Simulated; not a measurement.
# Offsets and T(E) for CdSe/CdS, part 2 of 4

Aim: the band alignment of CdSe/CdS and what a thin layer of the second crystal passes. The lead is CdSe wurtzite(0001) and the layer set into it CdS wurtzite(0001), on a common net of side 4.295 Å (-2.2 % and +2.3 % against typed lattice constants near PBE's). Layer spacings come from each crystal relaxed along the normal on that net, and the joins take bond lengths estimated from both crystals. The first steps treat the bulk crystals alone. r2SCAN has lattice constants of its own, so the true strain differs.

r2SCAN DFT, plane waves, PAW files (the session's first sound run).

So far. Step 3 (The bulk crystal and its band edges, strain -0.0216 …): The searched edges give 1.09 eV, as on the mesh.

### 4. Relaxing along the normal, strain 0.0226, crystal CdS wurtzite(0001)

System of this step: CdS. It takes space group P6_3mc (No. 186, hexagonal). The conventional cell has a = 4.295 Å, b = 4.295 Å, c = 6.732 Å, α = 90.00°, β = 90.00°, γ = 120.00°. Cd has 4 S at 2.54 to 2.61 Å nearest. Nearest to S lie 4 Cd at 2.54 to 2.61 Å. Farther neighbours and most contacts between anions are not listed.

The crystal is held to the common net and relaxed along the normal.

input.yaml

```yaml
crystal:
  lattice:
    - [4.295, 0.0, 0.0]
    - [-2.1475, 3.7195791093, 0.0]
    - [0.0, 0.0, 6.7317]
  atoms:
    - { symbol: Cd, position: [0.3333333333, 0.6666666667, 0.0] }
    - { symbol: S, position: [0.3333333333, 0.6666666667, 0.377] }
    - { symbol: Cd, position: [0.6666666667, 0.3333333333, 0.5] }
    - { symbol: S, position: [0.6666666667, 0.3333333333, 0.877] }
kpoints:
  mp_grid: { grid: [6, 6, 4] }
scf:
  occupations: { method: fixed }
  max_iter: 120
hamiltonian:
  xc: r2scan
output: {}
relax:
  f_tol: 0.01
  max_steps: 40
  cell: { fix: [a, b, angles] }
```

Started as:

```bash
> dft run input.yaml --threads 8 --pin off --max-ram 16384MiB --backend cpu --events-out ev --progress --plain --runs-dir out
```

Numbers of over 12 decimals in the logs are rounded to 6 here.

What it wrote:

```text
[...]
Crystal: 4 atoms, lattice volume = 107.543 Å³
Basis set: ecut = 500 eV, 2755 PW (Γ), exchange–correlation on 128×128×200 points (64 copies of the dense FFT grid, shifted against one another)
Bands: 32, of which v1, the nominal top of the filled ones, is band 26 counted from 1 (25 counted from 0)
Symmetry: 12 space group operations
[...]
k-points: 21 of 144 (time reversal used)
[...]
SCF iter   1: F=—  HF=-18351.127187 eV  |F-HF|=—  |Δ(HF+E_count)|=         —  Δρ=5.81e-3  dr2=1.89e-2  dr2_τ=3.07e-2  ethr=1.77e-3  ⟨swp⟩=5.0  Hψ=2287  notcnv=0  defer=81
[...]
SCF iter   7: F=-18351.147034 eV  HF=-18351.147034 eV  |F-HF|=2.11e-9  |Δ(HF+E_count)|=   7.04e-8  Δρ=1.99e-6  dr2=5.33e-9  dr2_τ=7.10e-10  ethr=1.92e-10  ⟨swp⟩=4.0  Hψ=2205  notcnv=0
SCF 1 converged in 7 iterations: F = -18351.147034 eV  dr2 = 5.33e-9
[...]
relax step   1: F+E_penalty+E_count = -18351.14703377 eV  Δ(F+E_penalty+E_count) = +0.000e0 eV  max|allowed force component| = 2.135e-1 eV/Å  Δτ_max = 0.0000 Å  P = -2.910 GPa  Ω = 107.543 Å³  fix = [a, b, alpha, beta, gamma]  reactions: a -3.935, b -3.935 GPa  (7 SCF iters, dr2 threshold 1.00e-7 eV, accepted)
Crystal: 4 atoms, lattice volume = 105.054 Å³
Basis set: ecut = 500 eV, 2681 PW (Γ), exchange–correlation on 128×128×200 points (64 copies of the dense FFT grid, shifted against one another)
[...]
SCF iter   7: F=-18351.172253 eV  HF=-18351.172253 eV  |F-HF|=1.45e-8  |Δ(HF+E_count)|=   8.93e-8  Δρ=5.82e-6  dr2=3.78e-8  dr2_τ=2.79e-9  ethr=7.69e-10  ⟨swp⟩=4.0  Hψ=2114  notcnv=0
SCF 2 converged in 7 iterations: F = -18351.172253 eV  dr2 = 3.78e-8
[...]
relax step   2: F+E_penalty+E_count = -18351.17225280 eV  Δ(F+E_penalty+E_count) = -2.522e-2 eV  max|allowed force component| = 1.023e-1 eV/Å  Δτ_max = 0.0338 Å  P = -1.886 GPa  Ω = 105.054 Å³  energy of the carried Pulay correction = +7.212e-4 eV  fix = [a, b, alpha, beta, gamma]  reactions: a -3.018, b -3.018 GPa  (7 SCF iters, dr2 threshold 4.00e-7 eV, accepted)
Crystal: 4 atoms, lattice volume = 104.859 Å³
[...]
SCF iter   6: F=-18351.174918 eV  HF=-18351.174918 eV  |F-HF|=5.80e-8  |Δ(HF+E_count)|=   2.30e-7  Δρ=1.18e-5  dr2=1.40e-7  dr2_τ=3.20e-9  ethr=7.69e-10  ⟨swp⟩=4.0  Hψ=2184  notcnv=0
SCF 3 converged in 6 iterations: F = -18351.174918 eV  dr2 = 1.40e-7
relax step   3: F+E_penalty+E_count = -18351.17491797 eV  Δ(F+E_penalty+E_count) = -2.665e-3 eV  max|allowed force component| = 7.207e-3 eV/Å  Δτ_max = 0.0134 Å  P = -1.874 GPa  Ω = 104.859 Å³  energy of the carried Pulay correction = +7.783e-4 eV  fix = [a, b, alpha, beta, gamma]  reactions: a -2.796, b -2.796 GPa  (6 SCF iters, dr2 threshold 4.00e-7 eV, accepted)
Basis set: ecut = 500 eV, 2681 PW (Γ), exchange–correlation on 128×128×192 points (64 copies of the dense FFT grid, shifted against one another)
[...]
SCF iter   5: F=-18351.174230 eV  HF=-18351.174230 eV  |F-HF|=2.55e-11  |Δ(HF+E_count)|=  4.87e-10  Δρ=2.05e-7  dr2=2.73e-11  dr2_τ=7.65e-12  ethr=1.00e-12  ⟨swp⟩=3.0  Hψ=2818  notcnv=0
SCF 4 converged in 5 iterations: F = -18351.174230 eV  dr2 = 2.73e-11
relax step   4: F+E_penalty+E_count = -18351.17422957 eV  Δ(F+E_penalty+E_count) = +6.884e-4 eV  max|allowed force component| = 7.138e-3 eV/Å  Δτ_max = 0.0000 Å  P = -1.880 GPa  Ω = 104.859 Å³  fix = [a, b, alpha, beta, gamma]  reactions: a -2.799, b -2.799 GPa  stress off target by 4.09e-2 GPa on what of the cell is left free  SCF on the basis re-selected at this cell (its energy is not comparable with the rows above)  (5 SCF iters)
[...]
SCF converged after 5 iterations
Free energy (F): -18351.174230 eV
[...]
Internal energy: -18351.174230 eV  (E = F + TS)
E sigma→0 (E₀):  -18351.174230 eV
Fermi energy:    5.930064 eV
[...]
--- Forces (eV/Å), atoms counted from 1 ---
  atom   1  Cd     0.00000000    -0.00000000    -0.00712431
  atom   2  S     -0.00000000    -0.00000000     0.00715159
  atom   3  Cd     0.00000000     0.00000000    -0.00712431
  atom   4  S      0.00000000     0.00000000     0.00715159
  max |Σ_I F_I| component: 5.45e-5 eV/Å
--- Stress (GPa, compression-positive) ---
       -2.799324       0.000000       0.000000
        0.000000      -2.799324      -0.000000
        0.000000      -0.000000      -0.040924
  P = ⅓ Tr σ = -1.8799 GPa (-18.799 kbar)
--- Relaxed structure (3 steps of the walk, 3 accepted, 1 SCFs on fresh bases) ---
[...]
cell:  # Å, volume = 104.8593 Å³
    - [4.295000, 0, 0]
    - [-2.147500, 3.719579, 0]
    - [0, 0, 6.563721]
  atoms:
    - { symbol: Cd, position: [0.333333, 0.666667, -0.00700502] }
    - { symbol: S, position: [0.333333, 0.666667, 0.384005] }
    - { symbol: Cd, position: [0.666667, 0.333333, 0.492995] }
    - { symbol: S, position: [0.666667, 0.333333, 0.884005] }
```

The job ended after 6.6 s (8 threads of Arm Neoverse V2, shared host; peak memory 0.65 GiB; 44 s of CPU time).

Relaxation path:

| step | energy less that of the first step (eV) | largest force component (eV/Å) | pressure (GPa) | volume (Å³) |
| --- | --- | --- | --- | --- |
| 1 | 0.0000 | 0.2135 | -2.91 | 107.54 |
| 2 | -0.0252 | 0.1023 | -1.89 | 105.05 |
| 3 | -0.0279 | 0.0072 | -1.87 | 104.86 |
| 4* | -0.0272 | 0.0071 | -1.88 | 104.86 |

Relaxation steps marked * repeat the geometry before them on a plane-wave basis chosen anew for their cell, so energy and pressure can jump there.

The run keeps the 12 symmetry operations that it works with, so distortions that break them were not tested.

```
conventional cell, symmetrised  before  after  change
                         a (Å)   4.295  4.295  +0.0 %
                         b (Å)   4.295  4.295  +0.0 %
                         c (Å)   6.732  6.564  -2.5 %
              volume (Å³/atom)   26.89  26.21  -2.5 %
```

The atoms that moved most (Å, as changes of fractional coordinates times the final cell):

| atom | dx | dy | dz | length |
| --- | --- | --- | --- | --- |
| S4 | 0.000 | 0.000 | 0.046 | 0.046 |
| Cd1 | 0.000 | 0.000 | -0.046 | 0.046 |
| Cd3 | 0.000 | 0.000 | -0.046 | 0.046 |
| S2 | 0.000 | 0.000 | 0.046 | 0.046 |

The relaxed structure:

```xyz
4
Lattice="4.2950 0.0000 0.0000 -2.1475 3.7196 0.0000 0.0000 0.0000 6.5637" Properties=species:S:1:pos:R:3 pbc="T T T"
Cd    0.0000    2.4797   -0.0460
S     0.0000    2.4797    2.5205
Cd    2.1475    1.2399    3.2359
S     2.1475    1.2399    5.8024
```

Numbers from this step:

```yaml
free_energy: -18351.1742 eV
fermi_energy: 5.930 eV
pressure: -1.880 GPa
```

The relaxation ends with a largest force component of 0.0071 eV/Å.

### 5. Band edges, strain 0.0226, crystal CdS wurtzite(0001)

The band edges of the next crystal.

input.yaml

```yaml
crystal:
  lattice:
    - [4.295, 0.0, 0.0]
    - [-2.1475, 3.7195791093, 0.0]
    - [0.0, 0.0, 6.5637205006]
  atoms:
    - { symbol: Cd, position: [0.3333333333, 0.6666666667, -0.007005023] }
    - { symbol: S, position: [0.3333333333, 0.6666666667, 0.384005023] }
    - { symbol: Cd, position: [0.6666666667, 0.3333333333, 0.492994977] }
    - { symbol: S, position: [0.6666666667, 0.3333333333, 0.884005023] }
kpoints:
  mp_grid: { grid: [8, 8, 4] }
  band_path: { path: [VBM, CBM], npoints: 24 }
scf:
  occupations: { method: fixed }
  max_iter: 120
hamiltonian:
  xc: r2scan
output:
  eigenvalues: true
checkpoint:
  write: CdS.run
  compress: false
  write_wavefunctions: false
```

What it wrote:

```text
[...]
Crystal: 4 atoms, lattice volume = 104.859 Å³
Basis set: ecut = 500 eV, 2681 PW (Γ), exchange–correlation on 128×128×192 points (64 copies of the dense FFT grid, shifted against one another)
Bands: 32, of which v1, the nominal top of the filled ones, is band 26 counted from 1 (25 counted from 0)
Symmetry: 12 space group operations
[...]
k-points: 30 of 256 (time reversal used)
[...]
SCF iter   1: F=—  HF=-18351.154303 eV  |F-HF|=—  |Δ(HF+E_count)|=         —  Δρ=5.86e-3  dr2=1.86e-2  dr2_τ=3.12e-2  ethr=1.77e-3  ⟨swp⟩=5.0  Hψ=3273  notcnv=0  defer=118
[...]
SCF iter   7: F=-18351.175435 eV  HF=-18351.175435 eV  |F-HF|=3.09e-9  |Δ(HF+E_count)|=   4.99e-8  Δρ=2.01e-6  dr2=5.39e-9  dr2_τ=6.54e-10  ethr=1.92e-10  ⟨swp⟩=8.4  Hψ=3611  notcnv=0
SCF 1 converged in 7 iterations: F = -18351.175435 eV  dr2 = 5.39e-9
[...]
SCF converged after 7 iterations
Free energy (F): -18351.175435 eV
[...]
Internal energy: -18351.175435 eV  (E = F + TS)
E sigma→0 (E₀):  -18351.175435 eV
Fermi energy:    5.929499 eV
[...]
--- Band table (eV; the first three rows and the last of 30) ---
  k-point 0: bands = [... 22 lower, 5.0554, 5.8182, 5.8182, 5.9295, 7.4414, 8.6358, 12.6209, 12.6209, ... 2 higher]
  k-point 1: bands = [... 22 lower, 5.1633, 5.1633, 5.7028, 5.7028, 8.2799, 8.7896, 12.6580, 12.6580, ... 2 higher]
  k-point 2: bands = [... 22 lower, 5.4292, 5.4292, 5.4292, 5.4292, 8.9655, 8.9655, 12.5994, 12.5994, ... 2 higher]
  k-point 29: bands = [... 22 lower, 3.6997, 3.6997, 5.0601, 5.0601, 10.8066, 10.8066, 12.1272, 12.1272, ... 2 higher]
```

Wall time 5.3 s (8 threads); peak memory 0.64 GiB.

This step gave:

```yaml
free_energy: -18351.1754 eV
fermi_energy: 5.929 eV
gap_on_the_k_mesh: 1.512 eV
gap_on_path: 1.512 eV, by band count; negative where bands overlap
```

Levels at VBM (eV): -7.83, -7.83, -7.81, -7.76, -7.76, -7.47, -7.47, -7.37, -7.37, -6.99, -3.98, -0.87, -0.87, -0.11, -0.11, 0.00, 1.51, 2.71, 6.69, 6.69, 7.86, 7.86.

The searched edges give 1.51 eV, as on the mesh.

### 6. T(E) of the stack, stack CdSe 16 / CdS 4, barrier thickness 6.68 Å

This step: r2SCAN DFT, plane waves, PAW files; ballistic transmission by layer matching, the first crystal as both leads.

System of this step: CdSe (16) / CdS (4). The cell holds 20 atoms: 8 Se, 10 Cd and 2 S. Its edges and angles: a = 4.295 Å, b = 4.295 Å, c = 35.146 Å, α = 90.0°, β = 90.0°, γ = 120.0°. Regions: 0: CdSe, 16 atoms (8 Se and 8 Cd); 1: CdS, 4 atoms (2 S and 2 Cd). The structure's axis is c.

The layer is set into the first crystal, whose middle serves as both leads. T(E) is solved over a window about the lead's gap, at the wavevectors (0, 0).

input.yaml

```yaml
crystal:
  lattice:
    - [4.295, 0.0, 0.0]
    - [-2.1475, 3.7195791093, 0.0]
    - [0.0, 0.0, 35.1461118574]
  atoms:
    - { symbol: Se, position: [0.3333333333, 0.6666666667, 0.0] }
    - { symbol: Cd, position: [0.6666666667, 0.3333333333, 0.0261320887] }
    - { symbol: Se, position: [0.6666666667, 0.3333333333, 0.1016555952] }
    - { symbol: Cd, position: [0.3333333333, 0.6666666667, 0.1277876839] }
    - { symbol: Se, position: [0.3333333333, 0.6666666667, 0.2033111904] }
    - { symbol: Cd, position: [0.6666666667, 0.3333333333, 0.2294432791] }
    - { symbol: Se, position: [0.6666666667, 0.3333333333, 0.3049667856] }
    - { symbol: Cd, position: [0.3333333333, 0.6666666667, 0.3310988742] }
    - { symbol: Se, position: [0.3333333333, 0.6666666667, 0.4066223808] }
    - { symbol: Cd, position: [0.6666666667, 0.3333333333, 0.4327544694] }
    - { symbol: Se, position: [0.6666666667, 0.3333333333, 0.508277976] }
    - { symbol: Cd, position: [0.3333333333, 0.6666666667, 0.5344100646] }
    - { symbol: Se, position: [0.3333333333, 0.6666666667, 0.6099335712] }
    - { symbol: Cd, position: [0.6666666667, 0.3333333333, 0.6360656598] }
    - { symbol: Se, position: [0.6666666667, 0.3333333333, 0.7115891664] }
    - { symbol: Cd, position: [0.3333333333, 0.6666666667, 0.737721255] }
    - { symbol: S, position: [0.3333333333, 0.6666666667, 0.8098606468] }
    - { symbol: Cd, position: [0.6666666667, 0.3333333333, 0.8302150916] }
    - { symbol: S, position: [0.6666666667, 0.3333333333, 0.903238266] }
    - { symbol: Cd, position: [0.3333333333, 0.6666666667, 0.9235927108] }
kpoints:
  mp_grid: { grid: [8, 8, 1] }
scf:
  occupations: { method: fermi_dirac, width: 0.02585 }
  max_iter: 120
hamiltonian:
  xc: r2scan
output:
  eigenvalues: true
  transmission:
    leads: [[6, 10]]
    kpoints: [[0.0, 0.0]]
    e_range: [-2.04, 2.56]
    de: 0.06
  write_potential: true
  write_density: true
  volumetric_format: npy
```

What it wrote:

```text
[...]
Crystal: 20 atoms, lattice volume = 561.480 Å³
Basis set: ecut = 500 eV, 14295 PW (Γ), exchange–correlation on 128×128×1080 points (64 copies of the dense FFT grid, shifted against one another)
Bands: 204, of which v1, the nominal top of the filled ones, is band 170 counted from 1 (169 counted from 0)
Symmetry: 6 space group operations
[...]
k-points: 10 of 64 (time reversal used)
[...]
SCF iter   1: F=—  HF=-128333.741774 eV  |F-HF|=—  |Δ(HF+E_count)|=         —  Δρ=5.35e-3  dr2=1.02e-1  dr2_τ=1.52e-1  ethr=1.77e-3  ⟨swp⟩=6.0  Hψ=7157  notcnv=0  defer=17
[...]
SCF iter   8: F=-128333.832094 eV  HF=-128333.832094 eV  |F-HF|=9.52e-9  |Δ(HF+E_count)|=   1.12e-7  Δρ=1.45e-6  dr2=1.96e-8  dr2_τ=8.83e-10  ethr=2.94e-11  ⟨swp⟩=9.3  Hψ=8260  notcnv=0
SCF 1 converged in 8 iterations: F = -128333.832094 eV  dr2 = 1.96e-8
[...]
transmission: 10 of 48 steps passed
transmission: 26 of 48 steps passed
transmission: 42 of 48 steps passed
transmission: 48 of 48 steps passed
SCF converged after 8 iterations
Free energy (F): -128333.832094 eV
[...]
Internal energy: -128333.832094 eV  (E = F + TS)
E sigma→0 (E₀):  -128333.832094 eV
Fermi energy:    7.455452 eV
[...]
--- Band table (eV; the first three rows and the last of 10) ---
  k-point 0: bands = [... 166 lower, 6.8117, 6.8117, 6.9349, 6.9349, 7.9570, 8.6528, 8.6807, 9.2374, ... 30 higher]
  k-point 1: bands = [... 166 lower, 6.5851, 6.6408, 6.6892, 6.8184, 8.7748, 9.1960, 9.2544, 9.7682, ... 30 higher]
  k-point 2: bands = [... 166 lower, 6.2891, 6.3513, 6.4013, 6.5410, 9.7235, 9.8900, 9.9545, 10.3140, ... 30 higher]
  k-point 9: bands = [... 166 lower, 5.4858, 5.5281, 5.7067, 5.7486, 10.8967, 10.9102, 11.1714, 11.2091, ... 30 higher]
--- Transmission ---
  basis      : 163 plane waves across, 48 finite elements along
  points     : 1, as listed
  energies   : 77 from -2.040000 to 2.520000 eV about the Fermi level, 0.060000 eV apart; the leads are filled to 0.000000 eV, and channels, transmission and decay are at -0.000000 eV
  crystal 0  : Se2Cd2, at the sites [6, 10], period 7.1456 Å, over 28.58 Å; its Hamiltonian steps by up to 111.9 meV: too much for a lead, lay more layers or, if its atoms are ordered, name the step of that order
    offset         : up to 0.0000 Å between an atom of the period and one for which it stands
    channels       : 0.000000e0 a spin
    conductance    : none, the energies end too early or step too widely for 300 K: set another output.transmission.e_range or a lower de, or, where they end at an eighth of basis.ecutwfc, a higher one
    slowest decay  : 0.0828 /Å at (0.0000, 0.0000)
  junction   : crystal 0 to crystal 0, 19.65 to 47.65 Å
    transmission   : 0.000000e0 a spin
[...]
```

Elapsed: 39 s, on 8 threads; peak memory 6 GiB; 5 min of CPU time.

The run converged, but its result is set aside: the leads' potential steps by 112 meV from one period to the next, far too much for a lead.

### 7. T(E) of the stack, 24 atoms

System of this step: CdSe (16) / CdS (8). The cell holds 24 atoms: 8 Se, 12 Cd and 4 S. Cell: a = 4.295 Å, b = 4.295 Å, c = 41.710 Å, α = 90.0°, β = 90.0°, γ = 120.0°. Regions: 0: CdSe, 16 atoms (8 Se and 8 Cd); 1: CdS, 8 atoms (4 S and 4 Cd). The structure's axis is c.

A thicker layer on the same net, with the same lead.

input.yaml

```yaml
crystal:
  lattice:
    - [4.295, 0.0, 0.0]
    - [-2.1475, 3.7195791093, 0.0]
    - [0.0, 0.0, 41.709832358]
  atoms:
    - { symbol: Se, position: [0.3333333333, 0.6666666667, 0.0] }
    - { symbol: Cd, position: [0.6666666667, 0.3333333333, 0.0220197795] }
    - { symbol: Se, position: [0.6666666667, 0.3333333333, 0.0856584339] }
    - { symbol: Cd, position: [0.3333333333, 0.6666666667, 0.1076782134] }
    - { symbol: Se, position: [0.3333333333, 0.6666666667, 0.1713168679] }
    - { symbol: Cd, position: [0.6666666667, 0.3333333333, 0.1933366474] }
    - { symbol: Se, position: [0.6666666667, 0.3333333333, 0.2569753018] }
    - { symbol: Cd, position: [0.3333333333, 0.6666666667, 0.2789950813] }
    - { symbol: Se, position: [0.3333333333, 0.6666666667, 0.3426337358] }
    - { symbol: Cd, position: [0.6666666667, 0.3333333333, 0.3646535152] }
    - { symbol: Se, position: [0.6666666667, 0.3333333333, 0.4282921697] }
    - { symbol: Cd, position: [0.3333333333, 0.6666666667, 0.4503119492] }
    - { symbol: Se, position: [0.3333333333, 0.6666666667, 0.5139506036] }
    - { symbol: Cd, position: [0.6666666667, 0.3333333333, 0.5359703831] }
    - { symbol: Se, position: [0.6666666667, 0.3333333333, 0.5996090376] }
    - { symbol: Cd, position: [0.3333333333, 0.6666666667, 0.6216288171] }
    - { symbol: S, position: [0.3333333333, 0.6666666667, 0.6824159022] }
    - { symbol: Cd, position: [0.6666666667, 0.3333333333, 0.6995672441] }
    - { symbol: S, position: [0.6666666667, 0.3333333333, 0.7610990343] }
    - { symbol: Cd, position: [0.3333333333, 0.6666666667, 0.7782503762] }
    - { symbol: S, position: [0.3333333333, 0.6666666667, 0.8397821665] }
    - { symbol: Cd, position: [0.6666666667, 0.3333333333, 0.8569335084] }
    - { symbol: S, position: [0.6666666667, 0.3333333333, 0.9184652986] }
    - { symbol: Cd, position: [0.3333333333, 0.6666666667, 0.9356166405] }
kpoints:
  mp_grid: { grid: [8, 8, 1] }
scf:
  occupations: { method: fermi_dirac, width: 0.02585 }
  max_iter: 120
hamiltonian:
  xc: r2scan
output:
  eigenvalues: true
  dos: { projected: true, e_range: [-5, 7], de: 0.05 }
  transmission:
    leads: [[6, 10]]
    kpoints: [[0.0, 0.0]]
    e_range: [-2.04, 2.56]
    de: 0.06
  write_potential: true
  write_density: true
  volumetric_format: npy
  elf: true
checkpoint:
  write: b8.run
  compress: false
  write_wavefunctions: false
```

What it wrote:

```text
[...]
Crystal: 24 atoms, lattice volume = 666.339 Å³
Basis set: ecut = 500 eV, 16947 PW (Γ), exchange–correlation on 128×128×1280 points (64 copies of the dense FFT grid, shifted against one another)
Bands: 236, of which v1, the nominal top of the filled ones, is band 196 counted from 1 (195 counted from 0)
Symmetry: 6 space group operations
[...]
k-points: 10 of 64 (time reversal used)
[...]
SCF iter   1: F=—  HF=-146684.895113 eV  |F-HF|=—  |Δ(HF+E_count)|=         —  Δρ=5.43e-3  dr2=1.34e-1  dr2_τ=1.84e-1  ethr=1.77e-3  ⟨swp⟩=6.0  Hψ=8321  notcnv=0  defer=38
[...]
SCF iter   8: F=-146685.004039 eV  HF=-146685.004039 eV  |F-HF|=7.68e-9  |Δ(HF+E_count)|=   1.59e-7  Δρ=1.54e-6  dr2=2.78e-8  dr2_τ=9.76e-10  ethr=2.55e-11  ⟨swp⟩=9.5  Hψ=10324  notcnv=0
SCF 1 converged in 8 iterations: F = -146685.004039 eV  dr2 = 2.78e-8
[...]
transmission: 10 of 57 steps passed
transmission: 26 of 57 steps passed
transmission: 42 of 57 steps passed
transmission: 57 of 57 steps passed
SCF converged after 8 iterations
Free energy (F): -146685.004039 eV
[...]
Internal energy: -146685.004039 eV  (E = F + TS)
E sigma→0 (E₀):  -146685.004039 eV
Fermi energy:    7.400476 eV
[...]
--- Band table (eV; the first three rows and the last of 10) ---
  k-point 0: bands = [... 192 lower, 6.7625, 6.7625, 6.9315, 6.9315, 7.8507, 8.3929, 8.4318, 9.0003, ... 36 higher]
  k-point 1: bands = [... 192 lower, 6.4994, 6.6124, 6.6366, 6.8127, 8.6177, 8.9824, 9.0551, 9.5240, ... 36 higher]
  k-point 2: bands = [... 192 lower, 6.1970, 6.3444, 6.3468, 6.5316, 9.5354, 9.7463, 9.8695, 10.0700, ... 36 higher]
  k-point 9: bands = [... 192 lower, 5.4660, 5.5144, 5.6839, 5.7513, 10.7810, 10.8026, 11.0176, 11.0394, ... 36 higher]
--- Transmission ---
  basis      : 163 plane waves across, 57 finite elements along
  points     : 1, as listed
[...]
channels       : 0.000000e0 a spin
[...]
slowest decay  : 0.0809 /Å at (0.0000, 0.0000)
  junction   : crystal 0 to crystal 0, 19.65 to 54.21 Å
    transmission   : 0.000000e0 a spin
[...]
```

It took 57 s on 8 threads; peak memory 7.9 GiB.

The run converged, but its result is set aside: the leads' potential steps by 171 meV from one period to the next, far too much for a lead.

[end of part 2 of 4]

[Logs are printed without paths, hosts, clocks, repeated set-up lines and the standing remarks that a program may print on its own settings, such as how far it seeks lower states.]

[Hosts, paths, dates, database ids (printed as entryN), source tags and the programs' standing remarks are cut or masked in the printed files.]
